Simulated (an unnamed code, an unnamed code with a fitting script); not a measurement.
# Mesh, cutoff and frequencies in RPA: LiBH4 (F-43m), part 3 of 4

How far must mesh and response cutoff go for RPA on LiBH4 (F-43m)?

unnamed code; EXX+RPA on LDA, plane waves, norm-conserving pseudopotentials.

So far. Step 17 (Long-wave term, 3×3×3 mesh, cutoffs to 160 eV, 224 …): Extrapolated from these cutoffs, the correlation energy is -1.91 eV per atom (fit error 0.01); such a limit moves with the range of cutoffs. Step 18 (Response cutoff, 3×3×3 mesh, cutoffs to 340 eV, 662 …): Extrapolated from these cutoffs, the correlation energy is -2.08 eV per atom (fit error 0.01); such a limit moves with the range of cutoffs.

### 19. Response cutoff, 3×3×3 mesh, cutoffs to 340 eV, 695 empty bands, volume +5 %

Input file input.yaml:

```yaml
crystal:
  lattice:
    - [0.0, 2.9021358291, 2.9021358291]
    - [2.9021358291, 0.0, 2.9021358291]
    - [2.9021358291, 2.9021358291, 0.0]
  atoms:
    - { symbol: Li, position: [0.0, 0.0, 0.0] }
    - { symbol: B, position: [0.5, 0.5, 0.5] }
    - { symbol: H, position: [0.37678667, 0.37678667, 0.37678667] }
    - { symbol: H, position: [0.86964, 0.37678667, 0.37678667] }
    - { symbol: H, position: [0.37678667, 0.37678667, 0.86964] }
    - { symbol: H, position: [0.37678667, 0.86964, 0.37678667] }
kpoints:
  mp_grid: { grid: [3, 3, 3] }
hamiltonian:
  xc: lda
  pseudopotentials: { kind: nc, xc_functional: pbe }
scf:
  occupations: { method: fixed }
  lower_state_search: "off"
  convergence: { dr2_threshold: 1.0e-09 }
output:
  rpa_energy:
    ecut_chi_ladder: [204, 238, 272, 306, 340]
    long_wavelength: optical_limit
    n_empty_bands: 695
basis:
  ecutwfc: 1116.0
  xc_grid: 3
```

Run with:

```
$ dft run input.yaml --threads 8 --pin off --max-ram 18432MiB --backend cpu --events-out ev --progress --plain --runs-dir out
```

The program printed:

```text
[...]
Crystal: 6 atoms, lattice volume = 48.886 Å³
Basis set: ecut = 1116 eV, 4111 PW (Γ), exchange–correlation on 135×135×135 points (27 copies of the dense FFT grid, shifted against one another)
Bands: 11, of which v1, the nominal top of the filled ones, is band 5 counted from 1 (4 counted from 0)
Symmetry: 24 space group operations
[...]
k-points: 4 of 27 (time reversal used)
[...]
E_c(E_cut→∞)            =       -12.436540 ± 0.039554 eV  (E_cut^-3/2 fit over 5 rungs)
[...]
( 0.0000,  0.0000,  0.3333)    0.62499     0.096674           0.096652   0.058275
    ( 0.0000,  0.3333,  0.3333)    0.72167     0.125910           0.125880   0.077437
    ( 0.0000,  0.3333, -0.3333)    1.02060     0.218952           0.218889   0.144807
  core–valence xc dropped  : E_EXX =      -331.597416 eV   E_EXX+RPA =      -344.033955 eV
  core–valence xc semilocal: E_EXX =      -336.534584 eV   E_EXX+RPA =      -348.971124 eV
[key lines of the parts left out:]
SCF converged after 8 iterations
Free energy (F): -339.350832 eV
Fermi energy:    -1.550819 eV
```

It took 1.7 min on 8 threads of Arm Neoverse N1, shared host; peak memory 5.6 GiB.

Numbers from this step:

* exact exchange energy: -107.2448 eV
* RPA correlation energy: -12.44 eV

Extrapolated from these cutoffs, the correlation energy is -2.07 eV per atom (fit error 0.01); such a limit moves with the range of cutoffs.

### 20. Bands, 3×3×3 mesh, cutoffs to 160 eV, 516 empty bands

input.yaml, the sections that differ from step 19:

```yaml
crystal:
  lattice:
    - [0.0, 2.855319, 2.855319]
    - [2.855319, 0.0, 2.855319]
    - [2.855319, 2.855319, 0.0]
  atoms:
    - { symbol: Li, position: [0.0, 0.0, 0.0] }
    - { symbol: B, position: [0.5, 0.5, 0.5] }
    - { symbol: H, position: [0.37678667, 0.37678667, 0.37678667] }
    - { symbol: H, position: [0.86964, 0.37678667, 0.37678667] }
    - { symbol: H, position: [0.37678667, 0.37678667, 0.86964] }
    - { symbol: H, position: [0.37678667, 0.86964, 0.37678667] }
output:
  rpa_energy:
    ecut_chi_ladder: [96, 112, 128, 144, 160]
    long_wavelength: optical_limit
    n_empty_bands: 516
# kpoints, hamiltonian, scf, basis: as in step 19
```

The program printed:

```text
[...]
Crystal: 6 atoms, lattice volume = 46.558 Å³
Basis set: ecut = 1116 eV, 3839 PW (Γ), exchange–correlation on 135×135×135 points (27 copies of the dense FFT grid, shifted against one another)
Bands: 11, of which v1, the nominal top of the filled ones, is band 5 counted from 1 (4 counted from 0)
Symmetry: 24 space group operations
[...]
k-points: 4 of 27 (time reversal used)
[...]
E_c(E_cut→∞)            =       -11.610560 ± 0.061710 eV  (E_cut^-3/2 fit over 5 rungs)
[...]
( 0.0000,  0.0000,  0.3333)    0.63524     0.097803           0.097761   0.059031
    ( 0.0000,  0.3333,  0.3333)    0.73351     0.127320           0.127264   0.078412
    ( 0.0000,  0.3333, -0.3333)    1.03733     0.221168           0.221051   0.146645
  core–valence xc dropped  : E_EXX =      -331.574107 eV   E_EXX+RPA =      -343.184667 eV
  core–valence xc semilocal: E_EXX =      -336.536039 eV   E_EXX+RPA =      -348.146599 eV
[key lines of the parts left out:]
SCF converged after 7 iterations
Free energy (F): -339.379887 eV
Fermi energy:    -1.348455 eV
```

The job ended after 43 s (8 threads; peak memory 3.5 GiB).

Numbers from this step:

```yaml
exact_exchange_energy: -107.9337 eV
rpa_correlation_energy: -11.61 eV
```

Extrapolated from these cutoffs, the correlation energy is -1.94 eV per atom (fit error 0.01); such a limit moves with the range of cutoffs.

### 21. Bands, 3×3×3 mesh, cutoffs to 160 eV, 542 empty bands, volume +5 %

Changes to input.yaml since step 20:

```diff
@@ -2,5 +2,5 @@
   lattice:
-    - [0.0, 2.855319, 2.855319]
-    - [2.855319, 0.0, 2.855319]
-    - [2.855319, 2.855319, 0.0]
+    - [0.0, 2.9021358291, 2.9021358291]
+    - [2.9021358291, 0.0, 2.9021358291]
+    - [2.9021358291, 2.9021358291, 0.0]
   atoms:
@@ -25,3 +25,3 @@
     long_wavelength: optical_limit
-    n_empty_bands: 516
+    n_empty_bands: 542
 basis:
```

The program printed:

```text
[...]
Crystal: 6 atoms, lattice volume = 48.886 Å³
Basis set: ecut = 1116 eV, 4111 PW (Γ), exchange–correlation on 135×135×135 points (27 copies of the dense FFT grid, shifted against one another)
Bands: 11, of which v1, the nominal top of the filled ones, is band 5 counted from 1 (4 counted from 0)
Symmetry: 24 space group operations
[...]
k-points: 4 of 27 (time reversal used)
[...]
E_c(E_cut→∞)            =       -11.551552 ± 0.063329 eV  (E_cut^-3/2 fit over 5 rungs)
[...]
( 0.0000,  0.0000,  0.3333)    0.62499     0.096674           0.096635   0.058331
    ( 0.0000,  0.3333,  0.3333)    0.72167     0.125910           0.125857   0.077508
    ( 0.0000,  0.3333, -0.3333)    1.02060     0.218952           0.218842   0.144999
  core–valence xc dropped  : E_EXX =      -331.597416 eV   E_EXX+RPA =      -343.148968 eV
  core–valence xc semilocal: E_EXX =      -336.534584 eV   E_EXX+RPA =      -348.086136 eV
[key lines of the parts left out:]
SCF converged after 8 iterations
Free energy (F): -339.350832 eV
Fermi energy:    -1.550819 eV
```

It took 47 s on 8 threads; peak memory 3.8 GiB; 4.8 min of CPU time.

Numbers from this step:

- exact exchange energy: -107.2448 eV
- RPA correlation energy: -11.55 eV

Extrapolated from these cutoffs, the correlation energy is -1.93 eV per atom (fit error 0.01); such a limit moves with the range of cutoffs.

### 22. Wavefunction cutoff, 3×3×3 mesh, cutoffs to 160 eV, 213 empty bands

Changes to input.yaml since step 21:

```diff
@@ -2,5 +2,5 @@
   lattice:
-    - [0.0, 2.9021358291, 2.9021358291]
-    - [2.9021358291, 0.0, 2.9021358291]
-    - [2.9021358291, 2.9021358291, 0.0]
+    - [0.0, 2.855319, 2.855319]
+    - [2.855319, 0.0, 2.855319]
+    - [2.855319, 2.855319, 0.0]
   atoms:
@@ -25,5 +25,5 @@
     long_wavelength: optical_limit
-    n_empty_bands: 542
+    n_empty_bands: 213
 basis:
-  ecutwfc: 1116.0
+  ecutwfc: 781
   xc_grid: 3
```

The program printed:

```text
Warning: basis.ecutwfc = 781 eV is below the records' recommended 1116 eV, and the density's cutoff is lower with it unless basis.ecutrho_ratio is high enough to keep the records' density cutoff: compare with a run at a higher cutoff
[...]
Crystal: 6 atoms, lattice volume = 46.558 Å³
Basis set: ecut = 781 eV, 2277 PW (Γ), exchange–correlation on 120×120×120 points (27 copies of the dense FFT grid, shifted against one another)
[...]
E_c(E_cut→∞)            =       -11.608315 ± 0.061644 eV  (E_cut^-3/2 fit over 5 rungs)
[...]
( 0.0000,  0.0000,  0.3333)    0.63524     0.097829           0.097621   0.059043
    ( 0.0000,  0.3333,  0.3333)    0.73351     0.127352           0.127073   0.078429
    ( 0.0000,  0.3333, -0.3333)    1.03733     0.221211           0.220637   0.146672
  core–valence xc dropped  : E_EXX =      -331.499930 eV   E_EXX+RPA =      -343.108245 eV
  core–valence xc semilocal: E_EXX =      -336.458308 eV   E_EXX+RPA =      -348.066623 eV
[key lines of the parts left out:]
SCF converged after 7 iterations
Free energy (F): -339.308666 eV
Fermi energy:    -1.345272 eV
```

It took 11 s on 8 threads; peak memory 0.93 GiB; 51 s of CPU time.

This step gave:

| Quantity | Value |
| --- | --- |
| exact exchange energy | -107.8951 eV |
| RPA correlation energy | -11.61 eV |

Extrapolated from these cutoffs, the correlation energy is -1.93 eV per atom (fit error 0.01); such a limit moves with the range of cutoffs.

### 23. Wavefunction cutoff, 3×3×3 mesh, cutoffs to 160 eV, 224 empty bands, volume +5 %

Changes to input.yaml since step 22:

```diff
@@ -2,5 +2,5 @@
   lattice:
-    - [0.0, 2.855319, 2.855319]
-    - [2.855319, 0.0, 2.855319]
-    - [2.855319, 2.855319, 0.0]
+    - [0.0, 2.9021358291, 2.9021358291]
+    - [2.9021358291, 0.0, 2.9021358291]
+    - [2.9021358291, 2.9021358291, 0.0]
   atoms:
@@ -25,3 +25,3 @@
     long_wavelength: optical_limit
-    n_empty_bands: 213
+    n_empty_bands: 224
 basis:
```

The program printed:

```text
[...]
Crystal: 6 atoms, lattice volume = 48.886 Å³
Basis set: ecut = 781 eV, 2421 PW (Γ), exchange–correlation on 120×120×120 points (27 copies of the dense FFT grid, shifted against one another)
Bands: 11, of which v1, the nominal top of the filled ones, is band 5 counted from 1 (4 counted from 0)
Symmetry: 24 space group operations
[...]
k-points: 4 of 27 (time reversal used)
[...]
E_c(E_cut→∞)            =       -11.549213 ± 0.063254 eV  (E_cut^-3/2 fit over 5 rungs)
[...]
( 0.0000,  0.0000,  0.3333)    0.62499     0.096702           0.096505   0.058344
    ( 0.0000,  0.3333,  0.3333)    0.72167     0.125944           0.125679   0.077525
    ( 0.0000,  0.3333, -0.3333)    1.02060     0.218997           0.218452   0.145027
  core–valence xc dropped  : E_EXX =      -331.524537 eV   E_EXX+RPA =      -343.073751 eV
  core–valence xc semilocal: E_EXX =      -336.458261 eV   E_EXX+RPA =      -348.007475 eV
[key lines of the parts left out:]
SCF converged after 8 iterations
Free energy (F): -339.281024 eV
Fermi energy:    -1.548398 eV
```

Run time: 12 s. Hardware: 8 threads; peak memory 0.99 GiB.

This step gave:

| Quantity | Value |
| --- | --- |
| exact exchange energy | -107.2064 eV |
| RPA correlation energy | -11.55 eV |

Extrapolated from these cutoffs, the correlation energy is -1.92 eV per atom (fit error 0.01); such a limit moves with the range of cutoffs.

### 24. Pair-density box, 3×3×3 mesh, cutoffs to 160 eV, 213 empty bands

Changes to input.yaml since step 23:

```diff
@@ -2,5 +2,5 @@
   lattice:
-    - [0.0, 2.9021358291, 2.9021358291]
-    - [2.9021358291, 0.0, 2.9021358291]
-    - [2.9021358291, 2.9021358291, 0.0]
+    - [0.0, 2.855319, 2.855319]
+    - [2.855319, 0.0, 2.855319]
+    - [2.855319, 2.855319, 0.0]
   atoms:
@@ -25,5 +25,6 @@
     long_wavelength: optical_limit
-    n_empty_bands: 224
+    n_empty_bands: 213
+    ecutfock_ratio: 2
 basis:
-  ecutwfc: 781
+  ecutwfc: 1116.0
   xc_grid: 3
```

The program printed:

```text
[...]
Crystal: 6 atoms, lattice volume = 46.558 Å³
Basis set: ecut = 1116 eV, 3839 PW (Γ), exchange–correlation on 135×135×135 points (27 copies of the dense FFT grid, shifted against one another)
Bands: 11, of which v1, the nominal top of the filled ones, is band 5 counted from 1 (4 counted from 0)
Symmetry: 24 space group operations
[...]
k-points: 4 of 27 (time reversal used)
[...]
E_c(E_cut→∞)            =       -11.611485 ± 0.061791 eV  (E_cut^-3/2 fit over 5 rungs)
[...]
( 0.0000,  0.0000,  0.3333)    0.63524     0.097803           0.097602   0.059030
    ( 0.0000,  0.3333,  0.3333)    0.73351     0.127320           0.127049   0.078411
    ( 0.0000,  0.3333, -0.3333)    1.03733     0.221168           0.220607   0.146644
  core–valence xc dropped  : E_EXX =      -331.574107 eV   E_EXX+RPA =      -343.185592 eV
  core–valence xc semilocal: E_EXX =      -336.536039 eV   E_EXX+RPA =      -348.147523 eV
[key lines of the parts left out:]
SCF converged after 7 iterations
Free energy (F): -339.379887 eV
Fermi energy:    -1.348455 eV
```

It took 12 s on 8 threads; peak memory 1.2 GiB.

This step gave:

```
exact exchange energy  : -107.9337 eV
RPA correlation energy : -11.61 eV
```

Extrapolated from these cutoffs, the correlation energy is -1.94 eV per atom (fit error 0.01); such a limit moves with the range of cutoffs.

### 25. Pair-density box, 3×3×3 mesh, cutoffs to 160 eV, 224 empty bands, volume +5 %

Changes to input.yaml since step 24:

```diff
@@ -2,5 +2,5 @@
   lattice:
-    - [0.0, 2.855319, 2.855319]
-    - [2.855319, 0.0, 2.855319]
-    - [2.855319, 2.855319, 0.0]
+    - [0.0, 2.9021358291, 2.9021358291]
+    - [2.9021358291, 0.0, 2.9021358291]
+    - [2.9021358291, 2.9021358291, 0.0]
   atoms:
@@ -25,3 +25,3 @@
     long_wavelength: optical_limit
-    n_empty_bands: 213
+    n_empty_bands: 224
     ecutfock_ratio: 2
```

The program printed:

```text
[...]
Crystal: 6 atoms, lattice volume = 48.886 Å³
Basis set: ecut = 1116 eV, 4111 PW (Γ), exchange–correlation on 135×135×135 points (27 copies of the dense FFT grid, shifted against one another)
Bands: 11, of which v1, the nominal top of the filled ones, is band 5 counted from 1 (4 counted from 0)
Symmetry: 24 space group operations
[...]
k-points: 4 of 27 (time reversal used)
[...]
E_c(E_cut→∞)            =       -11.552330 ± 0.063403 eV  (E_cut^-3/2 fit over 5 rungs)
[...]
( 0.0000,  0.0000,  0.3333)    0.62499     0.096674           0.096484   0.058330
    ( 0.0000,  0.3333,  0.3333)    0.72167     0.125910           0.125653   0.077507
    ( 0.0000,  0.3333, -0.3333)    1.02060     0.218952           0.218420   0.144998
  core–valence xc dropped  : E_EXX =      -331.597416 eV   E_EXX+RPA =      -343.149746 eV
  core–valence xc semilocal: E_EXX =      -336.534584 eV   E_EXX+RPA =      -348.086914 eV
[key lines of the parts left out:]
SCF converged after 8 iterations
Free energy (F): -339.350832 eV
Fermi energy:    -1.550819 eV
```

Wall time 14 s (8 threads); peak memory 1.3 GiB.

This step gave:

* exact exchange energy: -107.2448 eV
* RPA correlation energy: -11.55 eV

Extrapolated from these cutoffs, the correlation energy is -1.93 eV per atom (fit error 0.01); such a limit moves with the range of cutoffs.

### 26. Wavefunction cutoff, 3×3×3 mesh, cutoffs to 160 eV, 213 empty bands

input.yaml, the sections that differ from step 25:

```yaml
crystal:
  lattice:
    - [0.0, 2.855319, 2.855319]
    - [2.855319, 0.0, 2.855319]
    - [2.855319, 2.855319, 0.0]
  atoms:
    - { symbol: Li, position: [0.0, 0.0, 0.0] }
    - { symbol: B, position: [0.5, 0.5, 0.5] }
    - { symbol: H, position: [0.37678667, 0.37678667, 0.37678667] }
    - { symbol: H, position: [0.86964, 0.37678667, 0.37678667] }
    - { symbol: H, position: [0.37678667, 0.37678667, 0.86964] }
    - { symbol: H, position: [0.37678667, 0.86964, 0.37678667] }
output:
  rpa_energy:
    ecut_chi_ladder: [96, 112, 128, 144, 160]
    long_wavelength: optical_limit
    n_empty_bands: 213
basis:
  ecutwfc: 1451
  xc_grid: 3
# kpoints, hamiltonian, scf: as in step 25
```

The program printed:

```text
[...]
Crystal: 6 atoms, lattice volume = 46.558 Å³
Basis set: ecut = 1451 eV, 5817 PW (Γ), exchange–correlation on 162×162×162 points (27 copies of the dense FFT grid, shifted against one another)
Bands: 11, of which v1, the nominal top of the filled ones, is band 5 counted from 1 (4 counted from 0)
Symmetry: 24 space group operations
[...]
k-points: 4 of 27 (time reversal used)
[...]
E_c(E_cut→∞)            =       -11.611532 ± 0.061790 eV  (E_cut^-3/2 fit over 5 rungs)
[...]
( 0.0000,  0.0000,  0.3333)    0.63524     0.097802           0.097601   0.059030
    ( 0.0000,  0.3333,  0.3333)    0.73351     0.127319           0.127048   0.078411
    ( 0.0000,  0.3333, -0.3333)    1.03733     0.221167           0.220607   0.146644
  core–valence xc dropped  : E_EXX =      -331.575130 eV   E_EXX+RPA =      -343.186661 eV
  core–valence xc semilocal: E_EXX =      -336.537110 eV   E_EXX+RPA =      -348.148641 eV
[key lines of the parts left out:]
SCF converged after 7 iterations
Free energy (F): -339.380862 eV
Fermi energy:    -1.348543 eV
```

Elapsed: 14 s, on 8 threads; peak memory 1.6 GiB.

This step gave:

```
exact exchange energy  : -107.9341 eV
RPA correlation energy : -11.61 eV
```

Extrapolated from these cutoffs, the correlation energy is -1.94 eV per atom (fit error 0.01); such a limit moves with the range of cutoffs.

(Continued in part 4 of 4.)

[Paths, hosts, dates, memory and timing lines, banners, echoed tables and standing remarks are left out of the program output.]

[Logs are printed without paths, hosts, clocks, repeated set-up lines and the standing remarks that a program may print on its own settings, such as how far it seeks lower states.]

[Runs of the session that timed out or met a known fault of the program may be left out.]

[Hosts, paths, dates, database ids (printed as entryN), source tags and the programs' standing remarks are cut or masked in the printed files.]
